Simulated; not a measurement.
## Sc(0001) / 5.5 Å vacuum / Hf(0001): current against voltage

Wanted: I(V), the biased transmission and the potential profile of Sc(0001) / 5.5 Å vacuum / Hf(0001).

Calculated with an electronic-structure code; plane-wave DFT, PBE, PAW files; density and current solved under bias between two reservoirs (Landauer), atoms on ideal sites; PAW set soft_1.

### Step 1. The structure

The cell holds 21 atoms: 10 Sc and 11 Hf. Its edges and angles: a = 3.309 Å, b = 3.309 Å, c = 66.810 Å, α = 90.0°, β = 90.0°, γ = 120.0°. It derives from Sc and Hf. Regions: left lead, 10 atoms (10 Sc); right lead, 11 atoms (11 Hf). Vacuum lies along c.

### Step 2. Under bias

The density is solved on a 7×7 mesh with one point along the slab's normal, since vacuum closes the cell; the transmission takes a finer 14×14 mesh, because tunnelling weighs small parts of the zone. The current is taken at 300 K, and the energy step of 0.036 eV resolves that Fermi function; the density is filled with the wider smearing of 0.1 eV, which the coarser mesh needs. The outer part of each lead acts as a reservoir. Both signs of the bias are run because the two electrodes differ.

input.yaml reads:

```yaml
crystal:
  lattice:
    - [3.3088, 0.0, 0.0]
    - [-1.6544, 2.865504856, 0.0]
    - [0.0, 0.0, 66.8104771126]
  atoms:
    - { symbol: Sc, position: [0.3333333333, 0.6666666667, 0.1047739861] }
    - { symbol: Sc, position: [0.6666666667, 0.3333333333, 0.1441989403] }
    - { symbol: Sc, position: [0.3333333333, 0.6666666667, 0.1836238945] }
    - { symbol: Sc, position: [0.6666666667, 0.3333333333, 0.2230488487] }
    - { symbol: Sc, position: [0.3333333333, 0.6666666667, 0.2624738029] }
    - { symbol: Sc, position: [0.6666666667, 0.3333333333, 0.3018987571] }
    - { symbol: Sc, position: [0.3333333333, 0.6666666667, 0.3413237113] }
    - { symbol: Sc, position: [0.6666666667, 0.3333333333, 0.3807486655] }
    - { symbol: Sc, position: [0.3333333333, 0.6666666667, 0.4201736197] }
    - { symbol: Sc, position: [0.6666666667, 0.3333333333, 0.4595985739] }
    - { symbol: Hf, position: [0.6666666667, 0.3333333333, 0.5419209915] }
    - { symbol: Hf, position: [0.3333333333, 0.6666666667, 0.5772514937] }
    - { symbol: Hf, position: [0.6666666667, 0.3333333333, 0.612581996] }
    - { symbol: Hf, position: [0.3333333333, 0.6666666667, 0.6479124982] }
    - { symbol: Hf, position: [0.6666666667, 0.3333333333, 0.6832430005] }
    - { symbol: Hf, position: [0.3333333333, 0.6666666667, 0.7185735027] }
    - { symbol: Hf, position: [0.6666666667, 0.3333333333, 0.7539040049] }
    - { symbol: Hf, position: [0.3333333333, 0.6666666667, 0.7892345072] }
    - { symbol: Hf, position: [0.6666666667, 0.3333333333, 0.8245650094] }
    - { symbol: Hf, position: [0.3333333333, 0.6666666667, 0.8598955117] }
    - { symbol: Hf, position: [0.6666666667, 0.3333333333, 0.8952260139] }
kpoints:
  mp_grid: { grid: [7, 7, 1] }
hamiltonian:
  xc: pbe
  pseudopotentials: { kind: paw, paw: { folder: soft_1 } }
scf:
  occupations: { method: fermi_dirac, width: 0.1 }
  max_iter: 80
output:
  current_voltage:
    leads: [[4, 6], [14, 16]]
    bias: [0.5, -0.5, 1.0, -1.0]
    kmesh: [14, 14]
    de: 0.036
    electrode_ends: [9, 10]
  write_potential: true
  write_density: true
  volumetric_format: npy
  elf: true
```

Command:

```console
> dft run input.yaml --threads 8 --pin off --max-ram 15360MiB --backend cpu --events-out ev --progress --plain --runs-dir out
```

Numbers of over 12 decimals in the logs are rounded to 6 here.

What it wrote:

```text
Engine: dft, x86_64-unknown-linux-gnu
Pseudopotentials: kind: paw
Pseudopotential: Sc, paw, valence charge 11, recommended cutoff 420 eV (normal), soft_1/Sc.paw
Pseudopotential: Hf, paw, valence charge 26, recommended cutoff 420 eV (normal), soft_1/Hf.paw
Functional definition: PBE
  parameter kappa = 0.804
  parameter beta = 0.066725
  exchange = pbe_x(kappa = kappa, mu = beta*pi^2/3)
  correlation = pbe_c(beta = beta)
Crystal: 21 atoms, lattice volume = 633.456 Å³
Basis set: ecut = 420 eV, 12631 PW (Γ)
Bands: 238, of which v1, the nominal top of the filled ones, is band 198 counted from 1 (197 counted from 0)
Symmetry: 6 space group operations
Space group: P3m1 (ITA 156), of the structure as read, at distance tolerance 8.6e-5 Å
k-points: 8 of 49 (time reversal used)
Non-local potential: Sc, projectors of the file, l = 0: 3, l = 1: 2, l = 2: 3, l = 3: 1
Non-local potential: Hf, projectors of the file, l = 0: 3, l = 1: 2, l = 2: 2, l = 3: 3
PAW form: soft (Blöchl's): semilocal exchange-correlation on the pseudo side does not see the compensation charge
PAW one-centre angular grid: Sc, 590 points (default); XC on 64 Gauss nodes
PAW one-centre angular grid: Hf, 590 points (default); XC on 64 Gauss nodes
Initial wavefunctions: pseudopotential atomic-orbital guess
Functional: x = pbe(κ = 0.804, μ = 0.219515), c = pbe(β = 0.066725)
SCF iter   1: F=—  HF=-194305.820063 eV  |F-HF|=—  |Δ(HF+E_count)|=         —  Δρ=3.51e-2  dr2=4.14e2  ethr=3.10e-3  ⟨swp⟩=6.2  Hψ=6387  notcnv=0
preconditioner: auto → LDOS  [metal: Δε(μ)=0.059 eV  Ē_g=16.718 eV  σ=0.100 eV  W_gap=0.15  n_scr=214 (ndim 8)  ℏωp=27.8 eV  f_vac=0.189  D(μ)=24.22/eV (n_scr^D=240)  β→1.0]
SCF iter   2: F=—  HF=-194309.697155 eV  |F-HF|=—  |Δ(HF+E_count)|=    3.88e0  Δρ=4.50e-2  dr2=1.26e3  ethr=3.10e-3  ⟨swp⟩=10.4  Hψ=8848  notcnv=0  defer=5  recentre
SCF iter   3: F=—  HF=-194300.409203 eV  |F-HF|=—  |Δ(HF+E_count)|=    9.29e0  Δρ=1.86e-2  dr2=1.08e2  ethr=3.10e-3  ⟨swp⟩=8.0  Hψ=7170  notcnv=0  defer=4
SCF iter   4: F=—  HF=-194299.178844 eV  |F-HF|=—  |Δ(HF+E_count)|=    1.23e0  Δρ=9.09e-3  dr2=4.29e1  ethr=3.10e-3  ⟨swp⟩=5.9  Hψ=4068  notcnv=0  defer=2
SCF iter   5: F=—  HF=-194298.972606 eV  |F-HF|=—  |Δ(HF+E_count)|=   2.06e-1  Δρ=4.45e-3  dr2=1.32e1  ethr=3.10e-3  ⟨swp⟩=2.2  Hψ=2175  notcnv=0
SCF iter   6: F=—  HF=-194298.886904 eV  |F-HF|=—  |Δ(HF+E_count)|=   8.57e-2  Δρ=1.20e-3  dr2=2.23e-1  ethr=3.10e-3  ⟨swp⟩=1.8  Hψ=2225  notcnv=0
SCF iter   7: F=—  HF=-194298.883448 eV  |F-HF|=—  |Δ(HF+E_count)|=   3.46e-3  Δρ=5.48e-4  dr2=3.44e-2  ethr=5.64e-5  ⟨swp⟩=5.6  Hψ=3004  notcnv=0
SCF iter   8: F=—  HF=-194298.883330 eV  |F-HF|=—  |Δ(HF+E_count)|=   1.17e-4  Δρ=2.64e-4  dr2=9.97e-3  ethr=8.68e-6  ⟨swp⟩=2.2  Hψ=2843  notcnv=0
SCF iter   9: F=—  HF=-194298.883236 eV  |F-HF|=—  |Δ(HF+E_count)|=   9.39e-5  Δρ=1.34e-4  dr2=8.09e-3  ethr=2.52e-6  ⟨swp⟩=1.5  Hψ=1962  notcnv=0
SCF iter  10: F=—  HF=-194298.883226 eV  |F-HF|=—  |Δ(HF+E_count)|=   1.07e-5  Δρ=4.78e-5  dr2=3.68e-4  ethr=2.04e-6  ⟨swp⟩=1.0  Hψ=1904  notcnv=0
SCF iter  11: F=—  HF=-194298.883237 eV  |F-HF|=—  |Δ(HF+E_count)|=   1.15e-5  Δρ=1.74e-5  dr2=3.72e-5  ethr=9.30e-8  ⟨swp⟩=2.4  Hψ=3021  notcnv=0
SCF iter  12: F=—  HF=-194298.882869 eV  |F-HF|=—  |Δ(HF+E_count)|=   3.68e-4  Δρ=9.67e-6  dr2=1.28e-5  ethr=9.39e-9  ⟨swp⟩=2.4  Hψ=2927  notcnv=0
SCF iter  13: F=—  HF=-194298.882869 eV  |F-HF|=—  |Δ(HF+E_count)|=   1.12e-7  Δρ=4.88e-6  dr2=3.20e-6  ethr=3.24e-9  ⟨swp⟩=2.2  Hψ=2385  notcnv=0
SCF iter  14: F=—  HF=-194298.882869 eV  |F-HF|=—  |Δ(HF+E_count)|=   1.25e-7  Δρ=2.72e-6  dr2=7.39e-7  ethr=8.07e-10  ⟨swp⟩=2.0  Hψ=2374  notcnv=0
SCF iter  15: F=—  HF=-194298.882869 eV  |F-HF|=—  |Δ(HF+E_count)|=   4.93e-8  Δρ=1.38e-6  dr2=1.20e-7  ethr=1.87e-10  ⟨swp⟩=2.4  Hψ=2881  notcnv=0
SCF iter  16: F=-194298.882869 eV  HF=-194298.882869 eV  |F-HF|=9.84e-9  |Δ(HF+E_count)|=   5.21e-9  Δρ=6.40e-7  dr2=1.04e-8  ethr=2.53e-11  ⟨swp⟩=13.1  Hψ=7800  notcnv=0
SCF 1 converged in 16 iterations: F = -194298.882869 eV  dr2 = 1.04e-8
  greatest PAW one-centre occupation: 0.999 electrons in one spin orbital (limit 2), on the Hf atom at site 10 (counted from 0), in its partial waves of l = 0
bias +0 V, iteration  1: dr2 1.79e-1 eV, mean Fermi level 9.8324 eV
bias +0 V, iteration  2: dr2 5.58e-3 eV, mean Fermi level 9.8343 eV
bias +0 V, iteration  3: dr2 2.99e-3 eV, mean Fermi level 9.8342 eV
bias +0 V, iteration  4: dr2 4.38e-4 eV, mean Fermi level 9.8347 eV
bias +0 V, iteration  5: dr2 9.35e-6 eV, mean Fermi level 9.8347 eV
bias +0 V, iteration  6: dr2 9.98e-7 eV, mean Fermi level 9.8348 eV
bias +0 V, iteration  7: dr2 1.31e-7 eV, mean Fermi level 9.8349 eV
bias +0 V, iteration  8: dr2 3.04e-8 eV, mean Fermi level 9.8350 eV
bias +0.5 V, iteration  1: dr2 6.37e2 eV, mean Fermi level 9.7465 eV
bias +0.5 V, iteration  2: dr2 1.09e2 eV, mean Fermi level 9.8011 eV
bias +0.5 V, iteration  3: dr2 3.24e-1 eV, mean Fermi level 9.8333 eV
bias +0.5 V, iteration  4: dr2 4.47e-2 eV, mean Fermi level 9.8324 eV
bias +0.5 V, iteration  5: dr2 7.97e-3 eV, mean Fermi level 9.8326 eV
bias +0.5 V, iteration  6: dr2 2.32e-3 eV, mean Fermi level 9.8328 eV
bias +0.5 V, iteration  7: dr2 1.15e-4 eV, mean Fermi level 9.8330 eV
bias +0.5 V, iteration  8: dr2 8.17e-6 eV, mean Fermi level 9.8331 eV
bias +0.5 V, iteration  9: dr2 4.22e-6 eV, mean Fermi level 9.8331 eV
bias +0.5 V, iteration 10: dr2 3.85e-7 eV, mean Fermi level 9.8332 eV
bias +0.5 V, iteration 11: dr2 4.85e-8 eV, mean Fermi level 9.8332 eV
bias -0.5 V, iteration  1: dr2 8.52e0 eV, mean Fermi level 9.8422 eV
bias -0.5 V, iteration  2: dr2 1.79e-1 eV, mean Fermi level 9.8451 eV
bias -0.5 V, iteration  3: dr2 3.12e-2 eV, mean Fermi level 9.8446 eV
bias -0.5 V, iteration  4: dr2 6.65e-3 eV, mean Fermi level 9.8446 eV
bias -0.5 V, iteration  5: dr2 3.72e-4 eV, mean Fermi level 9.8447 eV
bias -0.5 V, iteration  6: dr2 1.95e-4 eV, mean Fermi level 9.8447 eV
bias -0.5 V, iteration  7: dr2 4.98e-6 eV, mean Fermi level 9.8448 eV
bias -0.5 V, iteration  8: dr2 1.50e-6 eV, mean Fermi level 9.8448 eV
bias -0.5 V, iteration  9: dr2 1.25e-7 eV, mean Fermi level 9.8448 eV
bias -0.5 V, iteration 10: dr2 1.74e-8 eV, mean Fermi level 9.8448 eV
bias +1 V, iteration  1: dr2 1.23e1 eV, mean Fermi level 9.8196 eV
bias +1 V, iteration  2: dr2 1.81e0 eV, mean Fermi level 9.8255 eV
bias +1 V, iteration  3: dr2 2.19e-1 eV, mean Fermi level 9.8294 eV
bias +1 V, iteration  4: dr2 6.69e-2 eV, mean Fermi level 9.8307 eV
bias +1 V, iteration  5: dr2 8.68e-3 eV, mean Fermi level 9.8318 eV
bias +1 V, iteration  6: dr2 7.34e-4 eV, mean Fermi level 9.8320 eV
bias +1 V, iteration  7: dr2 2.30e-4 eV, mean Fermi level 9.8321 eV
bias +1 V, iteration  8: dr2 2.84e-5 eV, mean Fermi level 9.8321 eV
bias +1 V, iteration  9: dr2 4.58e-6 eV, mean Fermi level 9.8321 eV
bias +1 V, iteration 10: dr2 7.87e-7 eV, mean Fermi level 9.8321 eV
bias +1 V, iteration 11: dr2 1.78e-7 eV, mean Fermi level 9.8321 eV
[...]
bias -1 V, iteration  3: dr2 3.03e0 eV, mean Fermi level 9.8566 eV
bias -1 V, iteration  4: dr2 1.34e-1 eV, mean Fermi level 9.8630 eV
bias -1 V, iteration  5: dr2 2.19e0 eV, mean Fermi level 9.8577 eV
bias -1 V, iteration  6: dr2 2.11e-1 eV, mean Fermi level 9.8583 eV
bias -1 V, iteration  7: dr2 2.78e-2 eV, mean Fermi level 9.8582 eV
bias -1 V, iteration  8: dr2 3.29e-2 eV, mean Fermi level 9.8583 eV
bias -1 V, iteration  9: dr2 1.33e-2 eV, mean Fermi level 9.8583 eV
bias -1 V, iteration 10: dr2 1.78e-4 eV, mean Fermi level 9.8582 eV
bias -1 V, iteration 11: dr2 1.94e-5 eV, mean Fermi level 9.8582 eV
bias -1 V, iteration 12: dr2 5.78e-6 eV, mean Fermi level 9.8582 eV
bias -1 V, iteration 13: dr2 4.46e-7 eV, mean Fermi level 9.8582 eV
bias -1 V, iteration 14: dr2 3.49e-8 eV, mean Fermi level 9.8582 eV
transmission: 97 of 816 steps passed
transmission: 165 of 816 steps passed
[...]
transmission: 816 of 816 steps passed
WARN: The output density's exchange-correlation potential varies sharply where the density is thin. Do not read a vacuum level from v_tot or v_xc, or from such a field of the output density. On a cell that repeats whose density bears no net charge and no dipole along the vacuum's axis use v_es (v_loc + v_h of the components); under efield.dipole_correction with no amplitude use v_es + v_field, which holds any externa [...]
SCF converged after 16 iterations
Free energy (F): -194298.882869 eV
Harris-Foulkes:  -194298.882869 eV  (|F-HF|=9.84e-9)
Internal energy: -194297.835122 eV  (E = F + TS)
E sigma→0 (E₀):  -194298.358996 eV
Entropy (-TS):   -1.047747 eV (-49.893 meV/atom)
Fermi energy:    9.835454 eV
--- Per-component energies (eV) ---
  E_band       = -4131.370581
  E_kinetic    = 6552.270783
  E_local      = -1651037.745878  (includes V_loc(G=0)·N_el)
  E_nonlocal   = 2069.732047
  E_hartree    = 822246.877719
  E_xc         = -3778.495540
  E_vxc        = -3841.224978  (∫ρ·V_xc dr)
  E_paw        = -94568.297537  (= ΣΔE_a)
  E_vpaw       = -2368.076218  (= ΣTr[D̂ρ^β])
  E_aug_tail   = 0.001394  (compensation charges beyond the density's cutoff)
  E_ewald      = 724217.821891
  E_smearing   = -1.047747  (= −TS)
  E_closure    = 0.000000  (closes the sum)
  Σ components = -194298.882869   (vs F -194298.882869, Δ=0.00e0)
--- Band table (eV; the first three rows and the last of 8) ---
  k-point 0: bands = [... 194 lower, 10.4428, 10.4428, 10.4473, 10.4473, 10.5100, 10.6124, 10.6443, 10.6443, ... 36 higher]
  k-point 1: bands = [... 194 lower, 10.0206, 10.0766, 10.1545, 10.2543, 10.3476, 10.5385, 10.5933, 10.5980, ... 36 higher]
  k-point 2: bands = [... 194 lower, 9.6179, 9.6985, 9.7158, 9.8332, 9.9627, 10.1099, 10.1471, 10.2007, ... 36 higher]
  k-point 7: bands = [... 194 lower, 9.4749, 9.4856, 9.5648, 9.5797, 9.6057, 9.6780, 9.7114, 9.7710, ... 36 higher]
--- Current–voltage curve ---
  leads      : [4, 6] from 7.00 to 30.71 and [14, 16] from 36.21 to 59.81 Å, reservoirs outside 22.09 and 44.79
  electrodes : end at 30.71 and 36.21 Å
  density    : 433 bands, filled at a thermal energy of 1.000e-1 eV; current at 300 K
  bias (V)   current (A)   every other point   every other energy   edges, levels   drop (V)   electrons moved   misfit (meV)   iterations
        +0      0.0000e0            0.0000e0             0.0000e0        0.0000e0     +0.000            0.00e0           80.4   8
      +0.5     9.9431e-7           4.0090e-7            9.9335e-7       4.7387e-9     +0.475           7.71e-3          111.2   11
      -0.5    -1.8314e-6          -2.6806e-6           -1.8115e-6       3.5443e-8     -0.443           2.13e-3           49.2   10
        +1     4.2434e-6           4.6790e-6            4.2278e-6       5.9235e-8     +0.926           1.75e-2          139.8   12
        -1    -9.4326e-6          -1.0982e-5           -9.4628e-6       2.3029e-7     -0.849           1.76e-3           87.6   14
  At 0 V the conductance is 1.2209e-6 S, 1.2877e13 S/m².
```

Elapsed: 4.7 min, on 8 threads of AMD EPYC 9B45 (Zen 5), shared host; peak memory 10 GiB; 32 min of CPU time.

In the SCF lines HF is the Harris–Foulkes energy and dr2 the Hartree energy of the density residual, in eV; the loop may stop once dr2 is under the threshold and the program's other checks hold. Hψ counts applications of the Hamiltonian.

Numbers from this step:

- free energy: -194298.8829 eV
- energy at zero smearing: -194298.3590 eV
- Fermi energy: 9.835 eV
- conductance at 0 V: 1.29e13 S/m²
- conductance at 0 V per cell: 0.01576 G₀
- current at 0.5 V: 9.94e-7 A
- voltage drop at 0.5 V: 0.4753 V
- current at -0.5 V: -1.83e-6 A
- voltage drop at -0.5 V: -0.4431 V
- current at 1 V: 4.24e-6 A
- voltage drop at 1 V: 0.9260 V
- current at -1 V: -9.43e-6 A
- voltage drop at -1 V: -0.8495 V
- cell area: 9.481 Å²
- I/V at the lowest positive bias, per cell: 0.02567 G₀

Cell area 9.481 Å². The current through one cell, I by bias:

| bias (V) | current through one cell, I (μA) |
| --- | --- |
| -1.000 | -9.43 |
| -0.500 | -1.83 |
| 0.000 | 0 |
| 0.500 | 0.994 |
| 1.000 | 4.24 |

Curves for up to five of the biases; the window between the two Fermi levels is ±V/2. Transmission per spin, zone mean against energy, zero at the mean Fermi level; read off at these points:

| energy (eV) | 0 V | 0.5 V | -0.5 V | 1 V | -1 V |
| --- | --- | --- | --- | --- | --- |
| -0.792 | - | - | - | 0.0517 | 0.0357 |
| -0.720 | - | - | - | 0.0203 | 0.0535 |
| -0.648 | - | - | - | 0.0174 | 0.122 |
| -0.540 | - | 1.7e-4 | 0.0653 | 0.00211 | 0.177 |
| -0.468 | - | 0.00206 | 0.0730 | 0.00288 | 0.182 |
| -0.396 | - | 0.00408 | 0.0566 | 0.00281 | 0.246 |
| -0.324 | - | 0.00201 | 0.0108 | 0.00876 | 0.160 |
| -0.252 | 0.00408 | 9.4e-4 | 0.0259 | 0.0113 | 0.162 |
| -0.144 | 0.00908 | 0.0124 | 0.0364 | 0.00404 | 0.0797 |
| -0.072 | 0.0115 | 0.0186 | 0.0507 | 0.0415 | 0.0869 |
| 0.000 | 0.0154 | 0.0168 | 0.0163 | 0.0181 | 0.0397 |
| 0.072 | 0.0219 | 0.0254 | 0.0369 | 0.0272 | 0.113 |
| 0.144 | 0.0331 | 0.0535 | 0.0575 | 0.0382 | 0.0819 |
| 0.252 | 0.0171 | 0.0430 | 0.119 | 0.123 | 0.120 |
| 0.324 | - | 0.0432 | 0.0774 | 0.141 | 0.0872 |
| 0.396 | - | 0.106 | 0.0769 | 0.129 | 0.0637 |
| 0.468 | - | 0.0603 | 0.0506 | 0.163 | 0.0767 |
| 0.540 | - | 0.0886 | 0.0747 | 0.183 | 0.0702 |
| 0.648 | - | - | - | 0.134 | 0.0812 |
| 0.720 | - | - | - | 0.111 | 0.0472 |
| 0.792 | - | - | - | 0.145 | 0.0381 |

The open channels of the leads at 0 V, zone mean by energy, zero at the Fermi level:

| energy (eV) | channels left | channels right |
| --- | --- | --- |
| -0.288 | 1.07 | 0.490 |
| -0.252 | 1.13 | 0.459 |
| -0.216 | 1.16 | 0.490 |
| -0.180 | 1.19 | 0.551 |
| -0.144 | 1.22 | 0.551 |
| -0.108 | 1.38 | 0.551 |
| -0.072 | 1.38 | 0.551 |
| -0.036 | 1.5 | 0.612 |
| 0.000 | 1.44 | 0.551 |
| 0.036 | 1.41 | 0.520 |
| 0.072 | 1.38 | 0.704 |
| 0.108 | 1.26 | 0.704 |
| 0.144 | 1.29 | 0.765 |
| 0.180 | 0.918 | 0.75 |
| 0.216 | 0.582 | 0.811 |
| 0.252 | 0.582 | 0.995 |
| 0.288 | 0.582 | 1.06 |

The Hartree potential energy less that at 0 V, planar mean (0.5 V) oscillates, so the rows of the table below give means over windows of 5 Å about each position, cut where the curve ends. Its maxima inside the range that stand out by 2 % of the span (Å: eV): 5.5: 0.259, 31.2: 0.267, 35.3: -0.147. Its minima: 30.1: 0.208, 34.1: -0.175, 61.2: -0.258.

Table of Hartree potential energy less that at 0 V, planar mean by z; means over each step:

| z (Å) | 0.5 V (eV) | -0.5 V (eV) | 1 V (eV) | -1 V (eV) |
| --- | --- | --- | --- | --- |
| 0 | 0.0726 | -0.0667 | 0.149 | -0.125 |
| 5 | 0.228 | -0.221 | 0.458 | -0.437 |
| 10 | 0.249 | -0.240 | 0.498 | -0.477 |
| 15 | 0.247 | -0.238 | 0.494 | -0.471 |
| 20 | 0.241 | -0.227 | 0.477 | -0.446 |
| 25 | 0.238 | -0.218 | 0.461 | -0.434 |
| 30 | 0.218 | -0.146 | 0.422 | -0.275 |
| 35 | -0.147 | 0.0376 | -0.321 | 0.0682 |
| 40 | -0.224 | 0.184 | -0.420 | 0.353 |
| 45 | -0.238 | 0.228 | -0.460 | 0.426 |
| 50 | -0.248 | 0.251 | -0.488 | 0.497 |
| 55 | -0.252 | 0.259 | -0.502 | 0.519 |
| 60 | -0.251 | 0.260 | -0.502 | 0.523 |
| 65 | -0.118 | 0.126 | -0.233 | 0.259 |

Valence density in the ca plane at fractional y = 0.333, with atoms of Sc and Hf within 0.2 Å of it. It is the smooth field of the valence electrons, not physical close to the nuclei.

Values in e/Å³, 5 rows by 16 columns, each cell a mean:
```
 2  0  0  0  0  2  0  0  0  0  3  3  0  0  0  5
 6  0  0  0  1  7  1  0  0  0 15 16  0  0  0 26
 2  0  0  0  0  2  0  0  0  0  3  3  0  0  0  5
 0  0  0  0  0  0  0  0  0  0  0  0  0  0  0  0
 0  0  0  0  0  0  0  0  0  0  0  0  0  0  0  0
```
Columns run along c (16.0 Å, from fractional 0.38 to 0.62 of the cell), rows up along a (3.3 Å). Atoms in or near the plane, at fractional coordinates: Sc at (0.46, 0.67), Hf at (0.54, 0.67), Hf at (0.61, 0.67).

[end of part 1 of 2]

[Logs are printed without paths, hosts, clocks, repeated set-up lines and the standing remarks that a program may print on its own settings, such as how far it seeks lower states.]

[Hosts, paths, dates, database ids (printed as entryN), source tags and the programs' standing remarks are cut or masked in the printed files.]
